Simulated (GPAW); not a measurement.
## Ti2O (P-3m1): the Ti K absorption edge

Aim: the dependence of the Ti K near-edge features of Ti2O (P-3m1) on volume.

Calculated with GPAW 26.7.0; X-ray absorption from dipole matrix elements to empty bands, plane-wave PAW LDA.

### Step 1. The structure

Symmetry: P-3m1, No. 164, trigonal system. Conventional cell: a = 2.919 Å, b = 2.919 Å, c = 4.713 Å, α = 90.00°, β = 90.00°, γ = 120.00°. Nearest to Ti lie 3 O at 2.14 Å. Nearest to O lie 6 Ti at 2.14 Å. Farther neighbours and most contacts between anions are not listed.

Structure file:

```xyz
3
Lattice="2.9194 0.0000 0.0000 -1.4597 2.5283 0.0000 0.0000 0.0000 4.7130" Properties=species:S:1:pos:R:3 pbc="T T T"
Ti    0.0000    1.6855    3.3993
Ti    1.4597    0.8428    1.3137
O     0.0000    0.0000    0.0000
```

### Step 2. The field without a hole

A plain self-consistent run shows whether there is a gap, which decides the set-up of the core-hole run.

Input file scf.py:

```python
import numpy as np
from ase import Atoms
from ase.parallel import parprint, paropen
from gpaw import GPAW, PW, FermiDirac, Mixer, MixerDif, setup_paths
from gpaw.test import gen
setup_paths.insert(0, '.')
gen('Ti', name='nch1s', xcname='LDA', corehole=(1, 0, 0), write_xml=True)
from gpaw.mpi import world
world.barrier()

atoms = Atoms('Ti2O',
    cell=[[2.9194, 0, 0],
     [-1.4597, 2.52827456, 0],
     [0, 0, 4.713]],
    scaled_positions=[[0.33333333, 0.66666667, 0.72126],
     [0.66666667, 0.33333333, 0.27874],
     [0, 0, 0]],
    pbc=True)
atoms.calc = calc = GPAW(legacy_gpaw=True, mode=PW(500), xc='LDA', setups={0: 'nch1s'},
    kpts={'size': (10, 10, 5), 'gamma': True}, occupations=FermiDirac(0.05),
    charge=0, mixer=Mixer(0.1, 5, 50), maxiter=150,
    convergence={'density': 0.0001}, txt='scf.txt')
energy = atoms.get_potential_energy() + calc.get_reference_energy()
ef = calc.get_fermi_level()
out = dict(energy=energy, fermi=ef, forces=atoms.get_forces().tolist())
parprint(f'all-electron energy {energy:.4f} eV, Fermi level {ef:.4f} eV')
ev = np.array([[calc.get_eigenvalues(k, s) for k in range(len(calc.get_ibz_k_points()))] for s in range(calc.get_number_of_spins())])
out['homo'], out['lumo'], out['counts'] = ev[ev < ef].max(), ev[ev > ef].min(), sorted(set((ev < ef).sum((0, 2)).tolist()))
out['filled'] = (ev[:, 0] < ef).sum(1).tolist()
import json
with paropen('out.json', 'w') as f:
    json.dump(out, f)
```

Launch:

```console
$ OMP_NUM_THREADS=1 mpirun -n 2 gpaw python scf.py
```

Numbers of over 12 decimals in the logs are rounded to 6 here.

Log:

```text
Input parameters:
  convergence: {density: 0.0001}
  kpts: {gamma: True,
         size: (10, 10, 5)}
  maxiter: 150
  mixer: {backend: pulay,
          beta: 0.1,
          method: separate,
          nmaxold: 5,
          weight: 50}
  mode: {ecut: 500.0,
         name: pw}
  occupations: {fixmagmom: False,
                name: fermi-dirac,
                width: 0.05}
  setups: {0: nch1s}

Initialize ...

[... PAW data sets ...]

Reference energy: -48375.806181  # eV

Spin-paired calculation

[... convergence settings ...]
Symmetries present (total): 2
  [... symmetry matrices ...]

500 k-points: 10 x 10 x 5 Monkhorst-Pack grid + [1/20,1/20,0.000000]
141 k-points in the irreducible part of the Brillouin zone
       k-points in crystal coordinates                weights
   0:     0.00000000    0.00000000    0.00000000          1/500
   1:     0.00000000    0.00000000    0.20000000          2/500
   2:     0.00000000    0.00000000    0.40000000          2/500
   3:     0.00000000    0.10000000   -0.40000000          2/500
   4:     0.00000000    0.10000000   -0.20000000          2/500
   5:     0.00000000    0.10000000    0.00000000          2/500
   6:     0.00000000    0.10000000    0.20000000          2/500
   7:     0.00000000    0.10000000    0.40000000          2/500
   8:     0.00000000    0.20000000   -0.40000000          2/500
   9:     0.00000000    0.20000000   -0.20000000          2/500
          ...
 140:     0.50000000    0.50000000    0.40000000          4/500

Wave functions: Plane wave expansion
  Cutoff energy: 500.000 eV
  Number of coefficients (min, max): 871, 898
  Pulay-stress correction: 0.000000 eV/Ang^3 (de/decut=0.000000)
  Using FFTW library
  Wavefunction extrapolation:
    Improved wavefunction reuse through dual PAW basis

Occupation numbers: Fermi-Dirac:
  width: 0.0500  # eV

Eigensolver
   Davidson(niter=2)

Densities:
  Coarse grid: 16*16*25 grid
  Fine grid: 32*32*50 grid
  Total Charge: 0.000000

Density mixing:
  Method: separate
  Backend: pulay
  Linear mixing parameter: 0.1
  old densities: 5
  Width of damping distribution: 1.1
  Damping of long wavelength oscillations: 50

[... Hamiltonian set-up ...]
Number of atoms: 3
Number of atomic orbitals: 30
Number of bands in calculation: 22
Number of valence electrons: 30
Bands to converge: occupied

... initialized

Initializing position-dependent things.

Density initialized from atomic densities
Creating initial wave functions:
  22 bands from LCAO basis set

        Ti

           Ti

       O

Atomic positions and initial magnetic moments

Positions:
   0 Ti    -0.000000    1.685516    3.399298    ( 0.0000,  0.0000,  0.0000)
   1 Ti     1.459700    0.842758    1.313702    ( 0.0000,  0.0000,  0.0000)
   2 O      0.000000    0.000000    0.000000    ( 0.0000,  0.0000,  0.0000)

Unit cell:
           periodic     x           y           z      points  spacing
  1. axis:    yes    2.919400    0.000000    0.000000    16     0.1580
  2. axis:    yes   -1.459700    2.528275    0.000000    16     0.1580
  3. axis:    yes    0.000000    0.000000    4.713000    25     0.1885

  Lengths:   2.919400   2.919400   4.713000
  Angles:   90.000000  90.000000 120.000000

Effective grid spacing dv^(1/3) = 0.1758

iter:   1   -27.473884
iter:   2   -26.898583   -1.18  -1.17
iter:   3   -26.243441   -0.63  -1.26
iter:   4   -26.238775   -1.62  -1.58
iter:   5   -26.219050   -1.61  -1.63
iter:   6   -26.244758   -1.69  -1.99
iter:   7   -26.219975   -2.43  -2.18
iter:   8   -26.218161   -2.87  -2.59
iter:   9   -26.217879c  -3.86  -2.98
iter:  10   -26.217827c  -3.83  -3.14
iter:  11   -26.217805c  -5.14  -3.59
iter:  12   -26.217796c  -5.34  -3.61
iter:  13   -26.217820c  -5.06  -3.71
iter:  14   -26.217807c  -5.56  -3.70
iter:  15   -26.217811c  -6.54  -4.07c
iter:  16   -26.217808c  -6.02  -4.19c
iter:  17   -26.217807c  -6.12  -4.41c
iter:  18   -26.217807c  -7.52c -5.04c

Converged after 18 iterations.

Dipole moment: (-0.000000, 0.000000, 0.000000) |e|*Ang

Energy contributions relative to reference atoms: (reference = -48375.806181)

Kinetic:        +26.260711
Potential:      -25.174957
External:        +0.000000
XC:             -27.210459
Entropy (-ST):   -0.007168
Local:           -0.089518
SIC:             +0.000000
--------------------------
Free energy:    -26.221391
Extrapolated:   -26.217807

Showing only first 2 kpts
 Kpt  Band  Eigenvalues  Occupancy
  0    13     10.16903    1.99931
  0    14     10.92612    0.00153
  0    15     11.00738    0.00030
  0    16     11.00738    0.00030

  1    13      9.77879    2.00000
  1    14     10.91970    0.00174
  1    15     10.91972    0.00174
  1    16     11.37490    0.00000

Fermi level: 10.56732

No gap
No difference between direct/indirect transitions

Forces in eV/Ang:
  0 Ti    0.00000   -0.00001    1.42609
  1 Ti    0.00000    0.00001   -1.42609
  2 O     0.00000    0.00000   -0.00000
Scalar-relativistic atomic LDA calculation for Ti (Titanium, Z=22)
Core hole in 1s state (1s occupation: 2.0)
600 radial gridpoints.
|------------------------------------------------|
|------------------------------------------------|
[... the atom generator's iteration count ...]

Energy contributions:
-------------------------
Kinetic:     +858.169401
XC:           -40.035523
Potential:  -1669.760805
-------------------------
Total:       -851.626927

state      eigenvalue         ekin         rmax
-----------------------------------------------
1s^2.0 :  -178.412898   235.142209        0.046
2s^2.0 :   -19.674824    40.676506        0.270
2p^6.0 :   -16.315972    39.591103        0.219
3s^2.0 :    -2.287902     8.427789        0.869
3p^6.0 :    -1.425558     7.161594        0.900
3d^2.0 :    -0.164024     3.704740        0.977
4s^2.0 :    -0.168799     0.875365        2.882
4p^0.0 :    -0.056429     0.465286        3.811
-----------------------------------------------
(units: Bohr and Hartree)

Generating PAW setup
Kinetic energy of the core from tauc = 793.509929
Cutoffs:
rc(s)=2.400
rc(p)=2.000
rc(d)=2.000
rc(vbar)=1.800
rc(comp)=2.300
rc(nct)=2.400

Kinetic energy of the core states: 789.184048
Charge: 0.0
Core electrons: 10.0
Valence electrons: 12.0
Pseudo-core charge: 0.000001
Shape function alpha=1.890
Pseudo-electron charge 6.382666
state    eigenvalue         norm
--------------------------------
3s(2) :    -2.287902     0.302066
4s(2) :    -0.168799     0.990650
3p(6) :    -1.425558     0.436626
4p(0) :    -0.056429     0.981035
3d(2) :    -0.164024     0.588737
*d    :     0.835976
--------------------------------

Diagonalizing with gridspacing h=0.050

state   all-electron     PAW
-------------------------------
3s:      -2.287902    -2.288205
3p:      -1.425558    -1.426242
3d:      -0.164024    -0.164519
*f:                    0.065395
-------------------------------
all-electron energy -48402.0240 eV, Fermi level 10.5673 eV
```

It took 33 s on 2 MPI ranks of Arm Neoverse V1, shared host; peak memory 0.22 GiB; 65 s of CPU time.

The mesh shows no gap, so the system is treated as a metal and the core electron is put at the Fermi level (neutral cell).

### Step 3. Supercell without a hole, the energy reference

The photon energy needs a difference of total energies, so the cell and mesh of the coming hole run are first run without a hole.

Changes to scf.py since step 2:

```diff
@@ -10,12 +10,21 @@
 
-atoms = Atoms('Ti2O',
-    cell=[[2.9194, 0, 0],
-     [-1.4597, 2.52827456, 0],
-     [0, 0, 4.713]],
-    scaled_positions=[[0.33333333, 0.66666667, 0.72126],
-     [0.66666667, 0.33333333, 0.27874],
-     [0, 0, 0]],
+atoms = Atoms('Ti8O4',
+    cell=[[-2.9194, 0, -4.713],
+     [2.9194, 0, -4.713],
+     [2.9194, -5.05654913, 0]],
+    scaled_positions=[[0.47270333, 0.80603667, 0.66666667],
+     [0.47270333, 0.80603667, 0.16666667],
+     [0.97270333, 0.30603667, 0.66666667],
+     [0.97270333, 0.30603667, 0.16666667],
+     [0.52729667, 0.19396333, 0.83333333],
+     [0.52729667, 0.19396333, 0.33333333],
+     [0.02729667, 0.69396333, 0.83333333],
+     [0.02729667, 0.69396333, 0.33333333],
+     [0, 0, 0],
+     [0, 0, 0.5],
+     [0.5, 0.5, 0],
+     [0.5, 0.5, 0.5]],
     pbc=True)
 atoms.calc = calc = GPAW(legacy_gpaw=True, mode=PW(500), xc='LDA', setups={0: 'nch1s'},
-    kpts={'size': (10, 10, 5), 'gamma': True}, occupations=FermiDirac(0.05),
+    kpts={'size': (4, 4, 4), 'gamma': True}, occupations=FermiDirac(0.1),
     charge=0, mixer=Mixer(0.1, 5, 50), maxiter=150,
```

Log:

```text
Input parameters:
  convergence: {density: 0.0001}
  kpts: {gamma: True,
         size: (4, 4, 4)}
  maxiter: 150
  mixer: {backend: pulay,
          beta: 0.1,
          method: separate,
          nmaxold: 5,
          weight: 50}
  mode: {ecut: 500.0,
         name: pw}
  occupations: {fixmagmom: False,
                name: fermi-dirac,
                width: 0.1}
  setups: {0: nch1s}

Initialize ...

[...]
<dir> UserWarning: Initial realspace grid (30,30,32) inconsistent with symmetries.
  warnings.warn(
<dir> UserWarning: Using symmetrized grid: (32,32,32).

  warnings.warn('Using symmetrized grid: ({},{},{}).\n'.format(*N_c))
<dir> UserWarning: Initial realspace grid (30,30,32) inconsistent with symmetries.
  warnings.warn(
<dir> UserWarning: Using symmetrized grid: (32,32,32).

  warnings.warn('Using symmetrized grid: ({},{},{}).\n'.format(*N_c))
all-electron energy -193608.0812 eV, Fermi level 10.5883 eV
[key lines of the parts left out:]
Converged after 23 iterations.
Dipole moment: (0.000000, 0.000000, -0.000000) |e|*Ang
Free energy:   -104.918696
Fermi level: 10.58831
```

The job ended after 2.3 min (2 MPI ranks; peak memory 0.39 GiB; 4.6 min of CPU time).

Reference energy: -193608.081 eV with the cores included.

(Part 1 of 3 ends here.)

[Banner, clock and machine lines of the logs are left out without a mark of their own.]

[Logs are printed without paths, hosts, clocks, repeated set-up lines and the standing remarks that a program may print on its own settings, such as how far it seeks lower states.]

[Hosts, paths, dates, database ids (printed as entryN), source tags and the programs' standing remarks are cut or masked in the printed files.]

[Lists of maxima count a maximum above −3 eV only where it reaches 4 % of the highest in the window and stands out from its surroundings by 2 % of it (1.5 % where it reaches 55 %); shoulders and weaker maxima are passed over, and of the rest the first, up to two pre-edge ones and the few strongest are named.]
